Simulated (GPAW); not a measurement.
# Core-hole calculation of the N K edge in VN2 (I4/mcm)

What does one-electron theory with a core hole give for the N K edge of VN2 (I4/mcm)?

Method: X-ray absorption from dipole matrix elements to empty bands, plane-wave PAW LDA, in GPAW 26.7.0.

**1. Starting point**

Symmetry: I4/mcm, No. 140, tetragonal system. Conventional cell: a = 4.301 Å, b = 4.301 Å, c = 4.983 Å, α = 90.00°, β = 90.00°, γ = 90.00°. Nearest to V lie 8 N at 2.13 Å. Nearest to N lie 1 N at 1.40 Å and 4 V at 2.13 Å. Farther neighbours and most contacts between anions are not listed.

**2. The field without a hole**

A plain self-consistent run shows whether there is a gap and which moments survive; both decide the set-up of the core-hole run.

Input file scf.py:

```python
import numpy as np
from ase import Atoms
from ase.parallel import parprint, paropen
from gpaw import GPAW, PW, FermiDirac, Mixer, MixerDif, setup_paths
from gpaw.test import gen
setup_paths.insert(0, '.')
gen('N', name='nch1s', xcname='LDA', corehole=(1, 0, 0), write_xml=True)
from gpaw.mpi import world
world.barrier()

atoms = Atoms('V2N4',
    cell=[[-2.15075, 2.15075, 2.49135],
     [2.15075, -2.15075, 2.49135],
     [2.15075, 2.15075, -2.49135]],
    scaled_positions=[[0.75, 0.75, 0],
     [0.25, 0.25, 0],
     [0.3849, 0.1151, 0.5],
     [0.8849, 0.3849, 0.2698],
     [0.6151, 0.8849, 0.5],
     [0.1151, 0.6151, 0.7302]],
    magmoms=[2.0, -2.0, 0.0, 0.0, 0.0, 0.0],
    pbc=True)
atoms.calc = calc = GPAW(legacy_gpaw=True, mode=PW(500), xc='LDA', setups={2: 'nch1s'},
    kpts={'size': (8, 8, 8), 'gamma': True}, occupations=FermiDirac(0.05),
    charge=0, mixer=MixerDif(0.05, 8, 50), maxiter=150,
    convergence={'density': 0.0001}, txt='scf.txt')
energy = atoms.get_potential_energy() + calc.get_reference_energy()
ef = calc.get_fermi_level()
out = dict(energy=energy, fermi=ef, forces=atoms.get_forces().tolist(), magmoms=atoms.get_magnetic_moments().tolist())
parprint(f'all-electron energy {energy:.4f} eV, Fermi level {ef:.4f} eV')
ev = np.array([[calc.get_eigenvalues(k, s) for k in range(len(calc.get_ibz_k_points()))] for s in range(calc.get_number_of_spins())])
out['homo'], out['lumo'], out['counts'] = ev[ev < ef].max(), ev[ev > ef].min(), sorted(set((ev < ef).sum((0, 2)).tolist()))
out['filled'] = (ev[:, 0] < ef).sum(1).tolist()
import json
with paropen('out.json', 'w') as f:
    json.dump(out, f)
```

Command:

```
OMP_NUM_THREADS=1 mpirun -n 4 gpaw python scf.py
```

Numbers of over 12 decimals in the logs are rounded to 6 here.

The log of the run:

```text
Input parameters:
  convergence: {density: 0.0001}
  kpts: {gamma: True,
         size: (8, 8, 8)}
  maxiter: 150
  mixer: {backend: pulay,
          beta: 0.05,
          method: difference,
          nmaxold: 8,
          weight: 50}
  mode: {ecut: 500.0,
         name: pw}
  occupations: {fixmagmom: False,
                name: fermi-dirac,
                width: 0.05}
  setups: {2: nch1s}

Initialize ...

[... PAW data sets ...]

Reference energy: -57418.701443  # eV

Spin-polarized calculation.
Initial magnetic moment: 0.000000

[... convergence settings ...]
Symmetries present (total): 1
  [... symmetry matrices ...]

512 k-points: 8 x 8 x 8 Monkhorst-Pack grid + [1/16,1/16,1/16]
260 k-points in the irreducible part of the Brillouin zone
       k-points in crystal coordinates                weights
   0:     0.00000000    0.00000000    0.00000000          1/512
   1:     0.00000000    0.00000000    0.12500000          2/512
   2:     0.00000000    0.00000000    0.25000000          2/512
   3:     0.00000000    0.00000000    0.37500000          2/512
   4:     0.00000000    0.00000000    0.50000000          1/512
   5:     0.00000000    0.12500000   -0.37500000          2/512
   6:     0.00000000    0.12500000   -0.25000000          2/512
   7:     0.00000000    0.12500000   -0.12500000          2/512
   8:     0.00000000    0.12500000    0.00000000          2/512
   9:     0.00000000    0.12500000    0.12500000          2/512
          ...
 259:     0.50000000    0.50000000    0.50000000          1/512

Wave functions: Plane wave expansion
  Cutoff energy: 500.000 eV
  Number of coefficients (min, max): 1145, 1185
  Pulay-stress correction: 0.000000 eV/Ang^3 (de/decut=0.000000)
  Using FFTW library
  Wavefunction extrapolation:
    Improved wavefunction reuse through dual PAW basis

Occupation numbers: Fermi-Dirac:
  width: 0.0500  # eV

Eigensolver
   Davidson(niter=2)

Densities:
  Coarse grid: 21*21*21 grid
  Fine grid: 42*42*42 grid
  Total Charge: 0.000000

Density mixing:
  Method: difference
  Backend: pulay
  Linear mixing parameter: 0.05
  old densities: 8
  Width of damping distribution: 1.1
  Damping of long wavelength oscillations: 50

[... Hamiltonian set-up ...]
Number of atoms: 6
Number of atomic orbitals: 42
Number of bands in calculation: 32
Number of valence electrons: 46
Bands to converge: occupied

... initialized

Initializing position-dependent things.

Density initialized from atomic densities
Creating initial wave functions:
  32 bands from LCAO basis set

        V
             N

        V N
               N

Atomic positions and initial magnetic moments

Positions:
   0 V      0.000000   -0.000000    3.737025    ( 0.0000,  0.0000,  2.0000)
   1 V      0.000000    0.000000    1.245675    ( 0.0000,  0.0000, -2.0000)
   2 N      0.495103    1.655647    0.000000    ( 0.0000,  0.0000,  0.0000)
   3 N     -0.495103    1.655647    2.491350    ( 0.0000,  0.0000,  0.0000)
   4 N      1.655647    0.495103    2.491350    ( 0.0000,  0.0000,  0.0000)
   5 N      2.645853    0.495103   -0.000000    ( 0.0000,  0.0000,  0.0000)

Unit cell:
           periodic     x           y           z      points  spacing
  1. axis:    yes   -2.150750    2.150750    2.491350    21     0.1550
  2. axis:    yes    2.150750   -2.150750    2.491350    21     0.1550
  3. axis:    yes    2.150750    2.150750   -2.491350    21     0.1448

  Lengths:   3.931701   3.931701   3.931701
  Angles:  113.673308 113.673308 101.359109

Effective grid spacing dv^(1/3) = 0.1707

iter:   1   -59.013207                   +0.0000
iter:   2   -58.521997   -0.63  -1.06    +0.0000
iter:   3   -57.108027   -0.77  -1.13    -0.0000
iter:   4   -57.035259   -2.00  -1.39    +0.0000
iter:   5   -56.940891   -0.99  -1.39    -0.0000
iter:   6   -56.779939   -1.97  -1.71    +0.0000
iter:   7   -56.871197   -2.29  -2.08    +0.0000
iter:   8   -56.746465   -2.25  -1.87    +0.0000
iter:   9   -56.746815   -3.31  -2.84    -0.0000
iter:  10   -56.746732c  -3.97  -2.98    -0.0000
iter:  11   -56.746695c  -4.03  -3.12    -0.0000
iter:  12   -56.746605c  -5.03  -3.60    -0.0000
iter:  13   -56.746620c  -5.86  -3.74    -0.0000
iter:  14   -56.746636c  -5.77  -4.06c   -0.0000
iter:  15   -56.746631c  -6.80  -4.23c   -0.0000
iter:  16   -56.746623c  -6.57  -4.54c   -0.0000
iter:  17   -56.746629c  -6.87  -4.50c   -0.0000
iter:  18   -56.746630c  -7.26  -4.61c   -0.0000
iter:  19   -56.746629c  -8.30c -4.38c   -0.0000

Converged after 19 iterations.

Dipole moment: (0.000000, -0.000000, 0.000000) |e|*Ang

Total magnetic moment: (0.000000, 0.000000, -0.000000)
Local magnetic moments:
   0 V  ( 0.000000,  0.000000,  0.000008)
   1 V  ( 0.000000,  0.000000, -0.000008)
   2 N  ( 0.000000,  0.000000, -0.000000)
   3 N  ( 0.000000,  0.000000, -0.000000)
   4 N  ( 0.000000,  0.000000,  0.000000)
   5 N  ( 0.000000,  0.000000,  0.000000)

Energy contributions relative to reference atoms: (reference = -57418.701443)

Kinetic:         +6.466989
Potential:       -7.891560
External:        +0.000000
XC:             -55.146865
Entropy (-ST):   -0.021661
Local:           -0.164363
SIC:             +0.000000
--------------------------
Free energy:    -56.757460
Extrapolated:   -56.746629

Spin contamination: 0.000010 electrons
Showing only first 2 kpts
                      Up                     Down
 Kpt  Band  Eigenvalues  Occupancy  Eigenvalues  Occupancy
  0    21      9.66641    1.00000      9.66641    1.00000
  0    22      9.66641    1.00000      9.66641    1.00000
  0    23     13.02776    0.00000     13.02776    0.00000
  0    24     13.16158    0.00000     13.16158    0.00000

  1    21      9.72170    1.00000      9.72170    1.00000
  1    22      9.78921    1.00000      9.78921    1.00000
  1    23     12.86122    0.00001     12.86122    0.00001
  1    24     13.15292    0.00000     13.15292    0.00000

Fermi level: 12.26945

No gap
No difference between direct/indirect transitions

Forces in eV/Ang:
  0 V    -0.00001    0.00001   -0.00000
  1 V     0.00001   -0.00001    0.00000
  2 N    -0.44650    0.44638   -0.00008
  3 N     0.44644    0.44657   -0.00003
  4 N     0.44650   -0.44638    0.00008
  5 N    -0.44644   -0.44657    0.00003
Scalar-relativistic atomic LDA calculation for N (Nitrogen, Z=7)
Core hole in 1s state (1s occupation: 2.0)
300 radial gridpoints.
|------------------------------------------------|
|------------------------------------------------|
[... the atom generator's iteration count ...]

Energy contributions:
-------------------------
Kinetic:      +53.816217
XC:            -6.142385
Potential:   -101.727472
-------------------------
Total:        -54.053639

state      eigenvalue         ekin         rmax
-----------------------------------------------
1s^2.0 :   -14.019608    21.782698        0.149
2s^2.0 :    -0.676924     2.368146        1.016
2p^3.0 :    -0.265967     1.838177        0.965
-----------------------------------------------
(units: Bohr and Hartree)

Generating PAW setup
Kinetic energy of the core from tauc = 43.592016
Cutoffs:
rc(s)=1.140
rc(p)=1.000
rc(d)=1.090
rc(vbar)=1.120
rc(comp)=1.090
rc(nct)=1.140

Kinetic energy of the core states: 43.565395
Charge: 0.0
Core electrons: 2.0
Valence electrons: 5.0
Pseudo-core charge: 0.013034
Shape function alpha=8.417
Pseudo-electron charge 5.012684
state    eigenvalue         norm
--------------------------------
2s(2) :    -0.676924     1.071713
*s    :     0.323076
2p(3) :    -0.265967     0.952074
*p    :     0.734033
*d    :     0.000000
--------------------------------

Diagonalizing with gridspacing h=0.050

state   all-electron     PAW
-------------------------------
2s:      -0.676924    -0.677975
2p:      -0.265967    -0.268121
*d:                    0.048644
*f:                    0.076426
-------------------------------
all-electron energy -57475.4481 eV, Fermi level 12.2694 eV
```

Elapsed: 3.3 min, on 4 MPI ranks of Intel Xeon Platinum 8559C (Emerald Rapids), shared host; peak memory 0.35 GiB; 13 min of CPU time.

The mesh shows no gap, so the system is treated as a metal and the core electron is put at the Fermi level (neutral cell).

**3. Supercell without a hole, the energy reference**

The photon energy needs a difference of total energies, so the cell and mesh of the coming hole run are first run without a hole.

scf.py, as its differences from that of step 2:

```diff
@@ -10,16 +10,34 @@
 
-atoms = Atoms('V2N4',
-    cell=[[-2.15075, 2.15075, 2.49135],
-     [2.15075, -2.15075, 2.49135],
-     [2.15075, 2.15075, -2.49135]],
-    scaled_positions=[[0.75, 0.75, 0],
-     [0.25, 0.25, 0],
-     [0.3849, 0.1151, 0.5],
-     [0.8849, 0.3849, 0.2698],
-     [0.6151, 0.8849, 0.5],
-     [0.1151, 0.6151, 0.7302]],
-    magmoms=[2.0, -2.0, 0.0, 0.0, 0.0, 0.0],
+atoms = Atoms('V8N16',
+    cell=[[4.3015, 4.3015, 0],
+     [-4.3015, 4.3015, 0],
+     [0, 4.3015, 4.9827]],
+    scaled_positions=[[0.625, 0.625, 0.75],
+     [0.125, 0.125, 0.75],
+     [0.875, 0.375, 0.25],
+     [0.375, 0.875, 0.25],
+     [0.875, 0.875, 0.25],
+     [0.375, 0.375, 0.25],
+     [0.125, 0.625, 0.75],
+     [0.625, 0.125, 0.75],
+     [0.25, 0.1349, 0],
+     [0.75, 0.6349, 0],
+     [0.5, 0.8849, 0.5],
+     [0, 0.3849, 0.5],
+     [0.8849, 0, 0.5],
+     [0.3849, 0.5, 0.5],
+     [0.1349, 0.75, 0],
+     [0.6349, 0.25, 0],
+     [0, 0.6151, 0.5],
+     [0.5, 0.1151, 0.5],
+     [0.25, 0.3651, 0],
+     [0.75, 0.8651, 0],
+     [0.3651, 0.75, 0],
+     [0.8651, 0.25, 0],
+     [0.6151, 0.5, 0.5],
+     [0.1151, 0, 0.5]],
+    magmoms=[2.0, 2.0, 2.0, 2.0, -2.0, -2.0, -2.0, -2.0, 0.0, 0.0, 0.0, 0.0, 0.0, 0.0, 0.0, 0.0, 0.0, 0.0, 0.0, 0.0, 0.0, 0.0, 0.0, 0.0],
     pbc=True)
-atoms.calc = calc = GPAW(legacy_gpaw=True, mode=PW(500), xc='LDA', setups={2: 'nch1s'},
-    kpts={'size': (8, 8, 8), 'gamma': True}, occupations=FermiDirac(0.05),
+atoms.calc = calc = GPAW(legacy_gpaw=True, mode=PW(500), xc='LDA', setups={8: 'nch1s'},
+    kpts={'size': (3, 3, 3), 'gamma': True}, occupations=FermiDirac(0.1),
     charge=0, mixer=MixerDif(0.05, 8, 50), maxiter=150,
```

The log of the run:

```text
Input parameters:
  convergence: {density: 0.0001}
  kpts: {gamma: True,
         size: (3, 3, 3)}
  maxiter: 150
  mixer: {backend: pulay,
          beta: 0.05,
          method: difference,
          nmaxold: 8,
          weight: 50}
  mode: {ecut: 500.0,
         name: pw}
  occupations: {fixmagmom: False,
                name: fermi-dirac,
                width: 0.1}
  setups: {8: nch1s}

Initialize ...

[...]
2s(2) :    -0.676924     1.071713
*s    :     0.323076
2p(3) :    -0.265967     0.952074
*p    :     0.734033
*d    :     0.000000
--------------------------------

Diagonalizing with gridspacing h=0.050

state   all-electron     PAW
-------------------------------
2s:      -0.676924    -0.677975
2p:      -0.265967    -0.268121
*d:                    0.048644
*f:                    0.076426
-------------------------------
all-electron energy -229901.7051 eV, Fermi level 12.2409 eV
[key lines of the parts left out:]
Converged after 37 iterations.
Dipole moment: (-0.000000, -0.000022, 0.000001) |e|*Ang
Free energy:   -227.078689
Fermi level: 12.24091
```

Elapsed: 6 min, on 4 MPI ranks; peak memory 0.64 GiB.

Reference energy: -229901.705 eV with the cores included.

(Continued in part 2 of 2.)

[Banner, clock and machine lines of the logs are left out without a mark of their own.]

[Logs are printed without paths, hosts, clocks, repeated set-up lines and the standing remarks that a program may print on its own settings, such as how far it seeks lower states.]

[Hosts, paths, dates, database ids (printed as entryN), source tags and the programs' standing remarks are cut or masked in the printed files.]

[Lists of maxima count a maximum above −3 eV only where it reaches 4 % of the highest in the window and stands out from its surroundings by 2 % of it (1.5 % where it reaches 55 %); shoulders and weaker maxima are passed over, and of the rest the first, up to two pre-edge ones and the few strongest are named.]
